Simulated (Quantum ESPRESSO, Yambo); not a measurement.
# Quasiparticle gap of CdI2 (1T monolayer) in Yambo, part 2 of 3

Aim: the G0W0 gap of CdI2 (1T monolayer) on PBE with spin-orbit coupling, step by step.

Quantum ESPRESSO 7.5 and Yambo 5.3.0; PBE and many-body steps on it, plane waves. Known limits of the many-body steps: not at the basis limit.

So far. Step 3 (Ground state): The gap is indirect, with the least direct gap 0.23 eV higher.

### Step 4. Bands along the symmetry lines

Level of this step: DFT, PBE with spin-orbit coupling, plane waves, norm-conserving pseudopotentials (Quantum ESPRESSO).

The cheap functional maps the bands first; the places of the edges decide which points the dearer methods must see.

File pw.in:

```
&control
  calculation = 'bands'
  prefix = 'x'
  outdir = 'o'
  pseudo_dir = 'pseudo'
/
&system
  ibrav = 0
  nat = 3
  ntyp = 2
  ecutwfc = 94.0
  nbnd = 66
  force_symmorphic = .true.
  noncolin = .true.
  lspinorb = .true.
/
&electrons
  conv_thr = 1e-9
  electron_maxstep = 80
  diago_full_acc = .true.
  diago_thr_init = 5e-6
/
ATOMIC_SPECIES
  Cd 112.41 Cd.upf
  I 126.9 I.upf
CELL_PARAMETERS angstrom
  4.3346860282 -0.0000000000 0.0000000000
  -2.1673430141 3.7539482179 0.0000000000
  0.0000000000 0.0000000000 16.0000000000
ATOMIC_POSITIONS crystal
  Cd 0.0000000000 0.0000000000 0.5000000000
  I 0.3333333333 0.6666666667 0.6074886550
  I 0.6666666667 0.3333333333 0.3925113450
K_POINTS crystal
  25
  0.00000000 0.00000000 0.00000000 1
  0.06250000 0.00000000 0.00000000 1
  0.12500000 0.00000000 0.00000000 1
  0.18750000 0.00000000 0.00000000 1
  0.25000000 0.00000000 0.00000000 1
  0.31250000 0.00000000 0.00000000 1
  0.37500000 0.00000000 0.00000000 1
  0.43750000 0.00000000 0.00000000 1
  0.50000000 0.00000000 0.00000000 1
  0.47916667 0.04166667 0.00000000 1
  0.45833333 0.08333333 0.00000000 1
  0.43750000 0.12500000 0.00000000 1
  0.41666666 0.16666666 0.00000000 1
  0.39583333 0.20833333 0.00000000 1
  0.37500000 0.25000000 0.00000000 1
  0.35416666 0.29166666 0.00000000 1
  0.33333333 0.33333333 0.00000000 1
  0.29166666 0.29166666 0.00000000 1
  0.25000000 0.25000000 0.00000000 1
  0.20833333 0.20833333 0.00000000 1
  0.16666666 0.16666666 0.00000000 1
  0.12500000 0.12500000 0.00000000 1
  0.08333333 0.08333333 0.00000000 1
  0.04166667 0.04166667 0.00000000 1
  0.00000000 0.00000000 0.00000000 1
```

Launch:

```
OMP_NUM_THREADS=1 mpirun -n 8 pw.x -nk 8 -in pw.in > pw.out
```

The program printed:

```text
[banner, memory and clock lines left out]
Program PWSCF v.7.5 starts

     Atomic positions and unit cell read from directory:
     o/x.save/

     Message from routine setup:
     using ibrav=0 with symmetry is DISCOURAGED, use correct ibrav instead

     G-vector sticks info

     bravais-lattice index     =            0
     lattice parameter (alat)  =       8.1914  a.u.
     unit-cell volume          =    1756.9626 (a.u.)^3
     number of atoms/cell      =            3
     number of atomic types    =            2
     number of electrons       =        54.00
     number of Kohn-Sham states=           66
     kinetic-energy cutoff     =      94.0000  Ry
     charge density cutoff     =     376.0000  Ry
     Exchange-correlation= PBE
                           (   1   4   3   4   0   0   0)
     Non magnetic calculation with spin-orbit

     celldm(1)=   8.191369  celldm(2)=   0.000000  celldm(3)=   0.000000
     celldm(4)=   0.000000  celldm(5)=   0.000000  celldm(6)=   0.000000

     crystal axes: (cart. coord. in units of alat)
               a(1) = (   1.000000  -0.000000   0.000000 )
               a(2) = (  -0.500000   0.866025   0.000000 )
               a(3) = (   0.000000   0.000000   3.691155 )

     reciprocal axes: (cart. coord. in units 2 pi/alat)
               b(1) = (  1.000000  0.577350 -0.000000 )
               b(2) = (  0.000000  1.154701 -0.000000 )
               b(3) = ( -0.000000 -0.000000  0.270918 )
     Pseudo is Norm-conserving + core correction, Zval = 20.0
     Generated using ONCVPSP code by D. R. Hamann
     Using radial grid of 1368 points, 10 beta functions with:
     Pseudo is Norm-conserving + core correction, Zval = 17.0
     Generated using ONCVPSP code by D. R. Hamann
     Using radial grid of 1210 points, 10 beta functions with:
     Cd               20.00   112.41000     Cd( 1.00)
     I                17.00   126.90000     I ( 1.00)

     12 Sym. Ops., with inversion, found

   Cartesian axes

     site n.     atom                  positions (alat units)
         1        Cd     tau(   1) = (   0.0000000   0.0000000   1.8455777  )
         2        I      tau(   2) = (  -0.0000000   0.5773503   2.2423351  )
         3        I      tau(   3) = (   0.5000000   0.2886751   1.4488204  )

     number of k points=    25
                       cart. coord. in units 2pi/alat
        k(    1) = (   0.0000000   0.0000000   0.0000000), wk =   0.0400000
        k(    2) = (   0.0625000   0.0360844   0.0000000), wk =   0.0400000
        k(    3) = (   0.1250000   0.0721688   0.0000000), wk =   0.0400000
[...]
[... 13 further rows ...]
        k(   24) = (   0.0416667   0.0721688   0.0000000), wk =   0.0400000
        k(   25) = (   0.0000000   0.0000000   0.0000000), wk =   0.0400000

     Dense  grid:   216241 G-vectors     FFT dimensions: (  54,  54, 192)

     The potential is recalculated from file :
     o/x.save/charge-density

     Starting wfcs are   56 randomized atomic wfcs +   10 random wfcs

     Band Structure Calculation

     End of band structure calculation

          k = 0.0000 0.0000 0.0000 ( 27105 PWs)   bands (ev):

  -102.4810-102.4810 -67.5919 -67.5919 -61.7748 -61.7748 -61.7733 -61.7733
   -45.7726 -45.7726 -45.7725 -45.7725 -45.7542 -45.7542 -45.7541 -45.7541
   -44.0641 -44.0641 -44.0641 -44.0641 -44.0484 -44.0484 -44.0481 -44.0481
   -44.0403 -44.0403 -44.0401 -44.0401 -12.8645 -12.8645 -12.4033 -12.4033
[...]
5.2501   5.2501

          k = 0.0625 0.0361 0.0000 ( 27072 PWs)   bands (ev):

  -102.4810-102.4810 -67.5919 -67.5919 -61.7748 -61.7748 -61.7733 -61.7733
[...]
5.2669   5.2669

          k = 0.1250 0.0722 0.0000 ( 27084 PWs)   bands (ev):

  -102.4810-102.4810 -67.5919 -67.5919 -61.7748 -61.7748 -61.7733 -61.7733
[...]
5.3908   5.3908

[...]
k = 0.0417 0.0722 0.0000 ( 27075 PWs)   bands (ev):

  -102.4810-102.4810 -67.5919 -67.5919 -61.7748 -61.7748 -61.7733 -61.7733
[...]
5.2808   5.2808

          k = 0.0000 0.0000 0.0000 ( 27105 PWs)   bands (ev):

  -102.4810-102.4810 -67.5919 -67.5919 -61.7748 -61.7748 -61.7733 -61.7733
[...]
-1.3479  -1.3479  -1.0726  -1.0726  -0.8402  -0.8402   1.6262   1.6262
     3.3609   3.3609   4.8072   4.8072   4.9656   4.9656   5.0732   5.0732
     5.2501   5.2501

     XML data file, pseudopotentials, collected wavefunctions
```

Wall time 99 s (8 MPI ranks of Arm Neoverse V2, shared host); peak memory 3.9 GiB; 13 min of CPU time.

This step gave:

| Quantity | Value |
| --- | --- |
| gap | 2.186 eV |
| k of the valence top | 0, 0, 0 |
| k of the conduction bottom | 0.5, 0, 0 |
| least direct gap | 2.447 eV |

The gap is 2.186 eV, −0.045 eV from the run before at this level.

The electronic bands at the labelled points (eV, zero at the top of the highest filled band):

```csv
point,band 51,band 52,band 53,band 54,band 55,band 56,band 57,band 58
Γ,-0.23,-0.23,0.00,0.00,2.47,2.47,4.20,4.20
halfway,-0.82,-0.82,-0.23,-0.23,2.86,2.86,4.86,4.86
M,-0.97,-0.97,-0.26,-0.26,2.19,2.19,4.84,4.84
halfway,-0.92,-0.92,-0.50,-0.50,2.57,2.57,5.54,5.54
K,-0.85,-0.85,-0.68,-0.68,2.79,2.79,5.87,5.87
halfway,-0.74,-0.74,-0.42,-0.42,2.96,2.96,5.48,5.48
Γ,-0.23,-0.23,0.00,0.00,2.47,2.47,4.20,4.20
```

### Step 5. Empty states on the mesh, 6×6×1 mesh, 224 bands

The sums over transitions need many empty states on a uniform mesh; this step solves for them.

File pw.in:

```
&control
  calculation = 'nscf'
  prefix = 'x'
  outdir = 'o'
  pseudo_dir = 'pseudo'
/
&system
  ibrav = 0
  nat = 3
  ntyp = 2
  ecutwfc = 94.0
  nbnd = 224
  force_symmorphic = .true.
  noncolin = .true.
  lspinorb = .true.
/
&electrons
  conv_thr = 1e-9
  electron_maxstep = 80
  diago_full_acc = .true.
  diago_thr_init = 5e-6
/
ATOMIC_SPECIES
  Cd 112.41 Cd.upf
  I 126.9 I.upf
CELL_PARAMETERS angstrom
  4.3346860282 -0.0000000000 0.0000000000
  -2.1673430141 3.7539482179 0.0000000000
  0.0000000000 0.0000000000 16.0000000000
ATOMIC_POSITIONS crystal
  Cd 0.0000000000 0.0000000000 0.5000000000
  I 0.3333333333 0.6666666667 0.6074886550
  I 0.6666666667 0.3333333333 0.3925113450
K_POINTS automatic
  6 6 1 0 0 0
```

Launch:

```
OMP_NUM_THREADS=1 mpirun -n 8 pw.x -nk 4 -in pw.in > pw.out
```

The program printed:

```text
[banner, memory and clock lines left out]
Program PWSCF v.7.5 starts

     Atomic positions and unit cell read from directory:
     o/x.save/

     Message from routine setup:
     using ibrav=0 with symmetry is DISCOURAGED, use correct ibrav instead

     bravais-lattice index     =            0
     lattice parameter (alat)  =       8.1914  a.u.
     unit-cell volume          =    1756.9626 (a.u.)^3
     number of atoms/cell      =            3
     number of atomic types    =            2
     number of electrons       =        54.00
     number of Kohn-Sham states=          224
     kinetic-energy cutoff     =      94.0000  Ry
     charge density cutoff     =     376.0000  Ry
     Exchange-correlation= PBE
                           (   1   4   3   4   0   0   0)
     Non magnetic calculation with spin-orbit

     celldm(1)=   8.191369  celldm(2)=   0.000000  celldm(3)=   0.000000
     celldm(4)=   0.000000  celldm(5)=   0.000000  celldm(6)=   0.000000

     crystal axes: (cart. coord. in units of alat)
               a(1) = (   1.000000  -0.000000   0.000000 )
               a(2) = (  -0.500000   0.866025   0.000000 )
               a(3) = (   0.000000   0.000000   3.691155 )

     reciprocal axes: (cart. coord. in units 2 pi/alat)
               b(1) = (  1.000000  0.577350 -0.000000 )
               b(2) = (  0.000000  1.154701 -0.000000 )
               b(3) = ( -0.000000 -0.000000  0.270918 )
     Pseudo is Norm-conserving + core correction, Zval = 20.0
     Generated using ONCVPSP code by D. R. Hamann
     Using radial grid of 1368 points, 10 beta functions with:
     Pseudo is Norm-conserving + core correction, Zval = 17.0
     Generated using ONCVPSP code by D. R. Hamann
     Using radial grid of 1210 points, 10 beta functions with:
     Cd               20.00   112.41000     Cd( 1.00)
     I                17.00   126.90000     I ( 1.00)

     12 Sym. Ops., with inversion, found

   Cartesian axes

     site n.     atom                  positions (alat units)
         1        Cd     tau(   1) = (   0.0000000   0.0000000   1.8455777  )
         2        I      tau(   2) = (  -0.0000000   0.5773503   2.2423351  )
         3        I      tau(   3) = (   0.5000000   0.2886751   1.4488204  )

     number of k points=     7
                       cart. coord. in units 2pi/alat
        k(    1) = (   0.0000000   0.0000000   0.0000000), wk =   0.0277778
        k(    2) = (   0.0000000   0.1924501   0.0000000), wk =   0.1666667
        k(    3) = (   0.0000000   0.3849002   0.0000000), wk =   0.1666667
        k(    4) = (   0.0000000  -0.5773503   0.0000000), wk =   0.0833333
        k(    5) = (   0.1666667   0.2886751   0.0000000), wk =   0.1666667
        k(    6) = (   0.1666667   0.4811252   0.0000000), wk =   0.3333333
        k(    7) = (   0.3333333   0.5773503   0.0000000), wk =   0.0555556

     Dense  grid:   216241 G-vectors     FFT dimensions: (  54,  54, 192)

     The potential is recalculated from file :
     o/x.save/charge-density

     Starting wfcs are   56 randomized atomic wfcs +  168 random wfcs

     Band Structure Calculation

     End of band structure calculation

          k = 0.0000 0.0000 0.0000 ( 27105 PWs)   bands (ev):

  -102.4810-102.4810 -67.5919 -67.5919 -61.7748 -61.7748 -61.7733 -61.7733
   -45.7726 -45.7726 -45.7725 -45.7725 -45.7542 -45.7542 -45.7541 -45.7541
   -44.0641 -44.0641 -44.0641 -44.0641 -44.0484 -44.0484 -44.0481 -44.0481
   -44.0403 -44.0403 -44.0401 -44.0401 -12.8645 -12.8645 -12.4033 -12.4033
[...]
[... 16 further rows ...]
[...]
k = 0.0000 0.1925 0.0000 ( 27080 PWs)   bands (ev):

  -102.4810-102.4810 -67.5919 -67.5919 -61.7748 -61.7748 -61.7733 -61.7733
[...]
[... 16 further rows ...]
[...]
k = 0.0000 0.3849 0.0000 ( 27036 PWs)   bands (ev):

  -102.4810-102.4810 -67.5919 -67.5919 -61.7748 -61.7748 -61.7733 -61.7733
[...]
[... 16 further rows ...]
    26.4974  26.4974  27.0948  27.0948  27.4081  27.4081  27.6033  27.6033
    28.0025  28.0025  28.0767  28.0767  28.1829  28.1832  28.2420  28.2422

          k = 0.0000-0.5774 0.0000 ( 26990 PWs)   bands (ev):

     [... further k-points ...]

     highest occupied, lowest unoccupied level (ev):    -0.8402    1.3463

     XML data file, pseudopotentials, collected wavefunctions
```

The job ended after 3.3 min (8 MPI ranks; peak memory 4.7 GiB).

This step gave:

| Property | Result |
| --- | --- |
| gap | 2.186 eV |
| k of the valence top | 0, 0, 0 |
| k of the conduction bottom | 0, -0.5, 0 |
| least direct gap | 2.447 eV |
| k points computed | 7 |
| lowest point of the top converged band, above the valence top | 28.90 eV |

On this mesh the gap is 2.186 eV.

### Step 6. Conversion and set-up

This step: Yambo 5.3.0; conversion and set-up on PBE with spin-orbit coupling, plane waves, norm-conserving pseudopotentials.

The states are converted to the many-body program's format and the q mesh is built.

Launch:

```
(cd o/x.save; p2y > p2y.log; mv SAVE ../..); yambo > setup.log
```

The program printed:

```text
 Yambo, version 5.3.0

 [02] CORE Variables Setup
 =========================

  [02.01] Unit cells
  ==================

  Cell kind             :  HCP
  Atoms in the cell     :  Cd  I
  number of Cd atoms    :  1
  number of I  atoms    :  2

  List of atomic masses
  Mass of Cd    :  112.4100
  Mass of I     :  126.9000

  List of atomic coordinates    : [cc]
  Cd1       :   0.00000   0.00000  15.11781  order 1
  I1       : -0.40957E-09   4.7293       18.368      order 2
  I2       :   4.09568   2.36464  11.86782  order 3

  Alat factors          :   8.19137   7.09393  30.23562 [a.u.]
  Direct lattice volume :   1756.96    [a.u.]
  Direct lattice vectors:  A[ 1 ]  A[ 2 ]  A[ 3 ]
   A[ 1 ]:  1.000000 -0.000000  0.000000  [iru]
   8.191369 -0.000000  0.000000  [cc]
   A[ 2 ]: -0.500000  1.000000  0.000000  [iru]
  -4.095685  7.093934  0.000000  [cc]
   A[ 3 ]:  0.000000  0.000000  1.000000  [iru]
    0.00000   0.00000  30.23562  [cc]

  Recip. lattice volume :  0.141181 [a.u.]
  Recip. lattice vectors:  B[ 1 ]  B[ 2 ]  B[ 3 ]
   B[ 1 ]:  1.000000  0.500000  0.000000  [iku]
   0.767049  0.442856 -0.000000  [cc]
   B[ 2 ]:  0.000000  1.000000  0.000000  [iku]
   0.000000  0.885712 -0.000000  [cc]
   B[ 3 ]:  0.000000  0.000000  1.000000  [iku]
  -0.000000 -0.000000  0.207807  [cc]

  [02.02] Symmetries
  ==================

  Inversion symmetry    : yes
  Spatial inversion     : yes
  Inversion index       :   7
  K-space Time-reversal : no
  Magnetic symmetries   : no
  Group table correct   : yes
  Symmetries units      :  [cc]

   [S  1]:   1.0000       0.0000       0.0000      0.23804E-16   1.0000       0.0000       0.0000       0.0000       1.0000
   [S  2]:   1.0000       0.0000       0.0000      0.23804E-16  -1.0000       0.0000       0.0000       0.0000      -1.0000
   [S  3]: -0.500000  0.866025  0.000000 -0.866025 -0.500000  0.000000  0.000000  0.000000  1.000000
[...]
[S 11]:  0.500000  0.866025  0.000000  0.866025 -0.500000  0.000000  0.000000  0.000000  1.000000
   [S 12]:  0.500000 -0.866025  0.000000 -0.866025 -0.500000  0.000000  0.000000  0.000000  1.000000

  [02.03] Reciprocal space
  ========================

  nG shells         :   9244
  nG charge         :  216241
  nG WFs            :  31121
  nC WFs            :  27105
  G-vecs. in first 80 shells:  [ Number ]
     1    3    5    7    9   15   27   39   41
    53   65   67   79   81   93   99  111  123
   135  137  149  161  167  179  191  203  205
[...]
809   821   827   839   851   863   865   877
  ...
  Shell energy in first 80 shells:  [ mHa ]
[...]
3530.19      3551.78      3616.56      3649.04      3724.52      3728.17      3789.36      3803.71      3875.66
    4041.28      4069.99      4127.59      4181.60      4232.02      4285.97      4307.50      4494.65      4588.20
[...]
K/Q-points units:
  rlu = crystal or reduced units; cc = cartesian coordinates; iku = interal k-units

  K [1]          [rlu]:  0.000000  0.000000  0.000000
         WF components:  27105
  K [2]          [rlu]:  0.000000  0.166667  0.000000
         WF components:  27080
  K [3]          [rlu]:  0.000000  0.333333  0.000000
         WF components:  27036
  K [4]          [rlu]:  0.000000 -0.500000  0.000000
         WF components:  26990
  K [5]          [rlu]:  0.166667  0.166667  0.000000
         WF components:  27043
  K [6]          [rlu]:  0.166667  0.333333  0.000000
         WF components:  27020
  K [7]          [rlu]:  0.333333  0.333333  0.000000
         WF components:  26964

  [02.05] Energies & Occupations
  ==============================

  [X] === General ===
  [X] Electronic Temperature                        :  0.000000  0.000000 [eV K]
  [X] Bosonic    Temperature                        :  0.000000  0.000000 [eV K]
  [X] Finite Temperature mode                       : no
  [X] El. density                                   :  0.20741E+24 [cm-3]
  [X] Fermi Level                                   : -0.840235 [eV]

  [X] === Gaps and Widths ===
  [X] Conduction Band Min                           :  2.186497 [eV]
  [X] Valence Band Max                              :  0.000000 [eV]
  [X] Filled Bands                                  :   54
  [X] Empty Bands                                   :   55  224
  [X] Direct Gap                                    :  2.446828 [eV]
  [X] Direct Gap localized at k                     :   4
  [X] Indirect Gap                                  :  2.186497 [eV]
  [X] Indirect Gap between kpts                     :   1   4
  [X] Last valence band width                       :  0.682978 [eV]
  [X] 1st conduction band width                     :  0.776380 [eV]

  E @ K [1]:  [eV]
  -101.6407 -101.6407  -66.7517  -66.7517  -60.9345  -60.9345  -60.9331  -60.9331
[...]
occ @ K [1]
[...]
E @ K [2]:  [eV]
[...]
occ @ K [2]
[...]
E @ K [3]:  [eV]
[...]
occ @ K [3]
[...]
E @ K [4]:  [eV]
[...]
occ @ K [4]
[...]
E @ K [5]:  [eV]
[...]
occ @ K [5]
[...]
E @ K [6]:  [eV]
[...]
occ @ K [6]
[...]
E @ K [7]:  [eV]
[...]
occ @ K [7]
[...]
0.000000  0.000000  0.000000  0.000000  0.000000  0.000000  0.000000  0.000000
   0.000000  0.000000  0.000000  0.000000  0.000000  0.000000  0.000000  0.000000

 [03] Transferred momenta grid and indexing
 ==========================================

 IBZ Q-points                                      :   7
 BZ  Q-points                                      :   36

 K/Q-points units:
 rlu = crystal or reduced units; cc = cartesian coordinates; iku = interal k-units

 Q [1]          [rlu]:  0.000000  0.000000  0.000000
 Q [2]          [rlu]:  0.45810E-17  0.16667       0.0000
 Q [3]          [rlu]:  0.91620E-17  0.33333       0.0000
 Q [4]          [rlu]: -0.13743E-16 -0.50000       0.0000
 Q [5]          [rlu]:  0.166667  0.166667  0.000000
 Q [6]          [rlu]:  0.166667  0.333333  0.000000
 Q [7]          [rlu]:  0.333333  0.333333  0.000000

  [03.01] X indexes
  =================

   [03.01.01] Sigma indexes
   ========================

 [06] Game Over & Game summary
```

(Continued in part 3 of 3.)

[Paths, hosts, dates, memory and timing lines, banners, echoed tables and standing remarks are left out of the program output.]

[Logs are printed without paths, hosts, clocks, repeated set-up lines and the standing remarks that a program may print on its own settings, such as how far it seeks lower states.]

[Runs of the session that timed out or met a known fault of the program may be left out.]

[Hosts, paths, dates, database ids (printed as entryN), source tags and the programs' standing remarks are cut or masked in the printed files.]
